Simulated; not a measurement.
# Sn2C (model cell, started as antifluorite): phonons and vibrational spectra

Aim: the vibrations of Sn2C (model cell, started as antifluorite), their spectra, and whether the structure is stable.

Method: DFT PBEsol, scalar-relativistic, plane waves, PAW.

Most raw output is cut from this account.

The structure was built from a prototype and need not be the compound's stable phase.

**1. Starting point**

The structure is cubic, space group Fm-3m (No. 225). The conventional cell has a = 5.764 Å, b = 5.764 Å, c = 5.764 Å, α = 90.00°, β = 90.00°, γ = 90.00°. C has 8 Sn at 2.50 Å nearest. Sn has 4 C at 2.50 Å nearest. Farther neighbours are not listed.

As a file:

```cif
data_structure
_symmetry_space_group_name_H-M 'P 1'
_symmetry_Int_Tables_number 1
_cell_length_a 4.0759
_cell_length_b 4.0759
_cell_length_c 4.0759
_cell_angle_alpha 60.000
_cell_angle_beta 60.000
_cell_angle_gamma 60.000
_cell_volume 47.88
loop_
_atom_site_label
_atom_site_type_symbol
_atom_site_fract_x
_atom_site_fract_y
_atom_site_fract_z
_atom_site_occupancy
C1 C 0.00000 0.00000 0.00000 1
Sn2 Sn 0.25000 0.25000 0.25000 1
Sn3 Sn 0.75000 0.75000 0.75000 1
```

**2. Rough relaxation**

The start is far from rest, so a relaxation with loose tolerances brings it close first.

The input, input.yaml:

```yaml
crystal:
  lattice:
    - [0.0, 2.88213, 2.88213]
    - [2.88213, 0.0, 2.88213]
    - [2.88213, 2.88213, 0.0]
  atoms:
    - { symbol: C, position: [0.0, 0.0, 0.0] }
    - { symbol: Sn, position: [0.25, 0.25, 0.25] }
    - { symbol: Sn, position: [0.75, 0.75, 0.75] }
kpoints:
  mp_grid: { grid: [6, 6, 6] }
hamiltonian:
  xc: pbesol
scf:
  occupations: { method: gaussian, width: 0.1 }
output:
  forces: true
  stress: true
  eigenvalues: true
relax:
  adjacent_minimum: "off"
  f_tol: 0.05
  max_steps: 80
  cell: { stress_tol: 0.5 }
```

The run is started by

```
> dft run input.yaml --threads 4 --pin off --max-ram 7168MiB --backend cpu --events-out ev --progress --plain --runs-dir out
```

Run time: 2.7 s. Hardware: 4 threads of Arm Neoverse V2, shared host; peak memory 0.33 GiB; 8.6 s of CPU time.

Relaxation path:

```csv
step,energy less that of the first step (eV),largest force component (eV/Å),pressure (GPa),volume (Å³)
1,0.0000,0.0000,29.19,47.88
2,-0.8019,0.0000,8.25,55.23
3,-0.9100,0.0000,2.09,58.78
4,-0.9183,0.0000,0.25,60.09
5*,-0.9390,0.0000,0.56,60.09
6,-0.9394,0.0000,0.03,60.51
7*,-0.9398,0.0000,0.03,60.51
```

Relaxation steps marked * repeat the geometry before them on a plane-wave basis chosen anew for their cell, so energy and pressure can jump there.

Forces are held to the 48 operations that the run works with; a distortion that breaks them can't arise in this run.

```csv
"conventional cell, symmetrised",before,after,change
a (Å),5.764,6.232,+8.1 %
b (Å),5.764,6.232,+8.1 %
c (Å),5.764,6.232,+8.1 %
volume (Å³/atom),15.96,20.17,+26.4 %
```

The relaxed structure:

```cif
data_structure
_symmetry_space_group_name_H-M 'P 1'
_symmetry_Int_Tables_number 1
_cell_length_a 4.4068
_cell_length_b 4.4068
_cell_length_c 4.4068
_cell_angle_alpha 60.000
_cell_angle_beta 60.000
_cell_angle_gamma 60.000
_cell_volume 60.51
loop_
_atom_site_label
_atom_site_type_symbol
_atom_site_fract_x
_atom_site_fract_y
_atom_site_fract_z
_atom_site_occupancy
C1 C 0.00000 0.00000 0.00000 1
Sn2 Sn 0.25000 0.25000 0.25000 1
Sn3 Sn 0.75000 0.75000 0.75000 1
```

Numbers from this step:

```
pressure          : 0.03117 GPa
volume per atom   : 20.17 Å³
gap on the k-mesh : 0 eV
```

In this step the volume went from 15.96 to 20.17 Å³/atom.

**3. Bringing the structure to rest**

The cell and atoms are relaxed, since residual forces and stress would shift the frequencies.

The input, input.yaml:

```yaml
crystal:
  lattice:
    - [0.0, 3.1160676513, 3.1160676513]
    - [3.1160676513, 0.0, 3.1160676513]
    - [3.1160676513, 3.1160676513, 0.0]
  atoms:
    - { symbol: C, position: [0.0, 0.0, 0.0] }
    - { symbol: Sn, position: [0.25, 0.25, 0.25] }
    - { symbol: Sn, position: [0.75, 0.75, 0.75] }
kpoints:
  mp_grid: { grid: [12, 12, 12] }
hamiltonian:
  xc: pbesol
scf:
  occupations: { method: gaussian, width: 0.1 }
output:
  forces: true
  stress: true
  eigenvalues: true
  write_density: true
  write_potential: true
  elf: true
  volumetric_format: npy
relax:
  adjacent_minimum: "off"
  f_tol: 0.005
  max_steps: 80
  cell: { stress_tol: 0.05 }
```

Elapsed: 6 s, on 4 threads; peak memory 0.41 GiB; 22 s of CPU time.

The steps of the relaxation:

```csv
step,energy less that of the first step (eV),largest force component (eV/Å),pressure (GPa),volume (Å³)
1,0.0000,0.0000,0.82,60.51
2,0.0031,0.0000,-1.14,62.21
3,-0.0012,0.0000,-0.02,61.22
4*,-0.0018,0.0000,-0.01,61.22
```

Relaxation steps marked * repeat the geometry before them on a plane-wave basis chosen anew for their cell, so energy and pressure can jump there. Relaxation step 2 was tried and not accepted.

The run keeps the 48 symmetry operations that it works with, so distortions that break them were not tested.

```csv
"conventional cell, symmetrised",before,after,change
a (Å),6.232,6.256,+0.4 %
b (Å),6.232,6.256,+0.4 %
c (Å),6.232,6.256,+0.4 %
volume (Å³/atom),20.17,20.41,+1.2 %
```

The relaxed structure:

```cif
data_structure
_symmetry_space_group_name_H-M 'P 1'
_symmetry_Int_Tables_number 1
_cell_length_a 4.4238
_cell_length_b 4.4238
_cell_length_c 4.4238
_cell_angle_alpha 60.000
_cell_angle_beta 60.000
_cell_angle_gamma 60.000
_cell_volume 61.22
loop_
_atom_site_label
_atom_site_type_symbol
_atom_site_fract_x
_atom_site_fract_y
_atom_site_fract_z
_atom_site_occupancy
C1 C 0.00000 0.00000 0.00000 1
Sn2 Sn 0.25000 0.25000 0.25000 1
Sn3 Sn 0.75000 0.75000 0.75000 1
```

Numbers from this step:

- pressure: -0.01400 GPa
- volume per atom: 20.41 Å³

ELF in the ac plane of a cell with a along [110], b along [-110] and c along [001] of the cube at fractional y = 0.000, with atoms of C and Sn within 0.2 Å of it. It is the smooth field of the valence electrons, not physical close to the nuclei.

Ten even steps from '_' (0.00) to '@' (0.79), each cell a mean:
```
**@@@@++----==----++@@@@++##@@##==--====--==##@@##
@@@@##==--====----==##@@@@@@%%++----====----++%%@@
##**==----::..::----==**##**++------::::------++##
--::------______----------::------..____..--------
..::--==--______--==--::....::--==..____..==--::..
....--====::..::====--......::====--....--====::..
__..::--============::..____..--============--..__
____..::--======--::..______..::----======--::..__
____..::--======--::..________..::--====--::..____
__..::--==========--::..____..::--========--::..__
__..--====------====--..__..::--====----====--::..
....--==--..__..--==--......::====::____::====::..
..::--==::______--==--::..::::----..____..----::..
====------..__..------======------::____::------==
@@%%++--------------++%%@@%%**==------------==**%%
%%@@%%==--======--==%%@@%%@@@@**----====----**@@@@
--%%@@++----==----++@@%%--++@@##==--====--==##@@++
```
Columns run along a (8.8 Å), rows up along c (6.3 Å), edges of the conventional cell, whose origin can differ from the input's. Atoms in or near the plane, at fractional coordinates: C at (0.00, 0.00), C at (0.50, 0.00), Sn at (0.25, 0.25), Sn at (0.75, 0.25), Sn at (0.25, 0.75), Sn at (0.75, 0.75).

Electrostatic potential energy in the ac plane of a cell with a along [110], b along [-110] and c along [001] of the cube at fractional y = 0.000, with atoms of C and Sn within 0.2 Å of it. With pseudopotentials it is smooth inside the atoms' cores, unlike the true potential.

Values in eV, 9 rows by 16 columns, each cell a mean:
```
-16   5  10   3   2   8   9 -12 -16   5  10   3   2   8   9 -12
 12  11  -1  10  17  -3   9  12  12  11  -1  10  17  -3   9  12
 13  11  -3  19  28  -3   8  13  13  11  -3  19  28  -3   8  13
 14  12   7  -1  -2   4  12  14  14  12   7  -1  -2   4  12  14
 14  13  12   9   8  11  13  14  14  13  12   9   8  11  13  14
 14  12   4  -2  -1   1  11  13  14  12   4  -2  -1   1  11  13
 13  10  -4  25  35  -3   7  13  13  10  -4  25  35  -3   7  13
  9  11   1   2   6  -2   9  10   9  11   1   2   6  -2   9  10
-22   2  11   7   6  10   8 -18 -22   2  11   7   6  10   8 -18
```
Columns run along a (8.8 Å; values clipped at the 3rd and 97th percentile), rows up along c (6.3 Å), edges of the conventional cell, whose origin can differ from the input's. Atoms in or near the plane, at fractional coordinates: C at (0.00, 0.00), C at (0.50, 0.00), Sn at (0.25, 0.25), Sn at (0.75, 0.25), Sn at (0.25, 0.75), Sn at (0.75, 0.75).

Valence density in the ac plane of a cell with a along [110], b along [-110] and c along [001] of the cube at fractional y = 0.000, with atoms of C and Sn within 0.2 Å of it. It is the smooth field of the valence electrons, not physical close to the nuclei.

Ten steps, logarithmic in the rise over the least value, from '_' (0 e/Å³) to '@' (15 e/Å³), each cell a mean:
```
++==--............::--==++++==::............::==++
==--::::::------::::::--==----::::::----::::::----
::::..::==**##**==::..::::::....--++####++--....::
......::++%%@@%%++::..........::==##@@@@##==::....
____..::++%%@@%%++::..________..==##@@@@##==..____
____..::==**##**==::__________..--++####++::..____
______..::--==--::..____________..::----::..______
________....::....______________............______
________..........________________........________
________..::::::..______________..::::::::..______
______..--==++==--..__________..::==++++--::..____
____..::++##%%##==::..________..--**%%%%**--..____
____..::++%%@@%%++::..______..::==##@@@@##==....__
......::++##%%##++::..........::--**%%%%**--......
--::::::--++++==--::::::----::::::==++++==::::::--
====::....::::::....::======--::..::::::::..::--==
++==--............::--==++++==::............::==++
```
Columns run along a (8.8 Å), rows up along c (6.3 Å), edges of the conventional cell, whose origin can differ from the input's. Atoms in or near the plane, at fractional coordinates: C at (0.00, 0.00), C at (0.50, 0.00), Sn at (0.25, 0.25), Sn at (0.75, 0.25), Sn at (0.25, 0.75), Sn at (0.75, 0.75).

In this step the volume went from 20.17 to 20.41 Å³/atom.

**4. Relaxing to small forces for the phonons**

Phonons need a cell at rest on their own settings, so the relaxation is repeated with tight tolerances on forces and stress on the k mesh and occupations of the first response run.

The input, input.yaml:

```yaml
crystal:
  lattice:
    - [0.0, 3.1280718686, 3.1280718686]
    - [3.1280718686, 0.0, 3.1280718686]
    - [3.1280718686, 3.1280718686, 0.0]
  atoms:
    - { symbol: C, position: [0.0, 0.0, 0.0] }
    - { symbol: Sn, position: [0.25, 0.25, 0.25] }
    - { symbol: Sn, position: [0.75, 0.75, 0.75] }
kpoints:
  mp_grid: { grid: [12, 12, 12] }
hamiltonian:
  xc: pbesol
scf:
  occupations: { method: methfessel_paxton, width: 0.2 }
output:
  forces: true
  stress: true
  eigenvalues: true
relax:
  adjacent_minimum: "off"
  f_tol: 0.001
  max_steps: 60
  cell: { stress_tol: 0.01 }
```

It took 3 s on 4 threads; peak memory 0.4 GiB; 11 s of CPU time.

Little changed from the start: no atom moved by 0.005 Å and no cell edge by 0.1 %.

This step gave:

* pressure: 0.002551 GPa

The forces vanish by symmetry and the pressure is 0.003 GPa, within the tolerances set. The cell now holds 20.41 Å³/atom.

**5. Zone-centre response**

The zone centre comes first: it holds the modes that light can see, as far as symmetry allows. No field response is asked, since the mesh shows no gap.

Changes to input.yaml since step 4:

```diff
@@ -16,9 +16,4 @@
 output:
-  forces: true
-  stress: true
   eigenvalues: true
-relax:
-  adjacent_minimum: "off"
-  f_tol: 0.001
-  max_steps: 60
-  cell: { stress_tol: 0.01 }
+phonons:
+  method: dfpt
```

Run time: 16 s. Hardware: 4 threads; peak memory 0.93 GiB.

Numbers from this step:

| Quantity | Value |
| --- | --- |
| sum-rule residual before enforcement | 4.47e-5 eV/Å² |
| point group | m-3m |
| highest optical mode at the zone centre (no LO-TO term) | 125.6 cm⁻¹ |
| lowest optical zone-centre mode | -89.26 cm⁻¹ |

Patterns of degenerate modes are one choice out of their space. Modes at Γ, with each element's share of the kinetic energy (negative means imaginary):

```csv
mode,frequency (cm⁻¹),symmetry,C %,Sn %
1,-89.3,T1u,95,5
2,-89.3,T1u,95,5
3,-89.3,T1u,95,5
4,0.0,acoustic,5,95
5,0.0,acoustic,5,95
6,0.0,acoustic,5,95
7,125.6,T2g,0,100
8,125.6,T2g,0,100
9,125.6,T2g,0,100
```

Displacements in mode 2 (-89.3 cm⁻¹), the largest set to 1:
```
C1   1.00  0.00  0.00
Sn2 -0.05  0.00  0.00
Sn3 -0.05  0.00  0.00
```

Displacements in mode 9 (125.6 cm⁻¹), the largest set to 1:
```
C1   0.00  0.00  0.00
Sn2 -0.01  0.02  1.00
Sn3  0.01 -0.02 -1.00
```

Before it was imposed, the acoustic sum rule was missed by 4.5e-5 eV/Å². Small misses are needed for a sound result but don't prove that mesh and cutoff are converged. The lowest optical mode is imaginary, 89.3i cm⁻¹, so the energy falls along it.

**6. Phonons on a q mesh**

Stability and thermal properties need the whole zone. Linear response on a 4×4×4 q mesh gives force constants as far as a supercell of that size would.

Changes to input.yaml since step 5:

```diff
@@ -19 +19,8 @@
   method: dfpt
+  qmesh: [4, 4, 4]
+  temperatures: { t_max: 1000, t_step: 50 }
+  qpath:
+    path:
+      - [[0.0, 0.0, 0.0], [0.5, 0.0, 0.5], [0.625, 0.25, 0.625]]
+      - [[0.375, 0.375, 0.75], [0.0, 0.0, 0.0], [0.5, 0.5, 0.5], [0.5, 0.25, 0.75], [0.5, 0.0, 0.5]]
+    npoints: 10
```

Run time: 9.4 min. Hardware: 4 threads; peak memory 4.3 GiB; 37 min of CPU time.

Numbers from this step:

```yaml
sum_rule_residual_before_enforcement: 7.52e-6 eV/Å²
lowest_frequency_on_the_path: -270.3 cm⁻¹
highest_frequency_on_the_path_or_at_a_solved_wavevector: 139.1 cm⁻¹
lowest_mode_on_the_q_mesh_acoustic_modes_at_gamma_apart: -264.9 cm⁻¹
```

[end of part 1 of 2]

[Logs are printed without paths, hosts, clocks, repeated set-up lines and the standing remarks that a program may print on its own settings, such as how far it seeks lower states.]

[Hosts, paths, dates, database ids (printed as entryN), source tags and the programs' standing remarks are cut or masked in the printed files.]
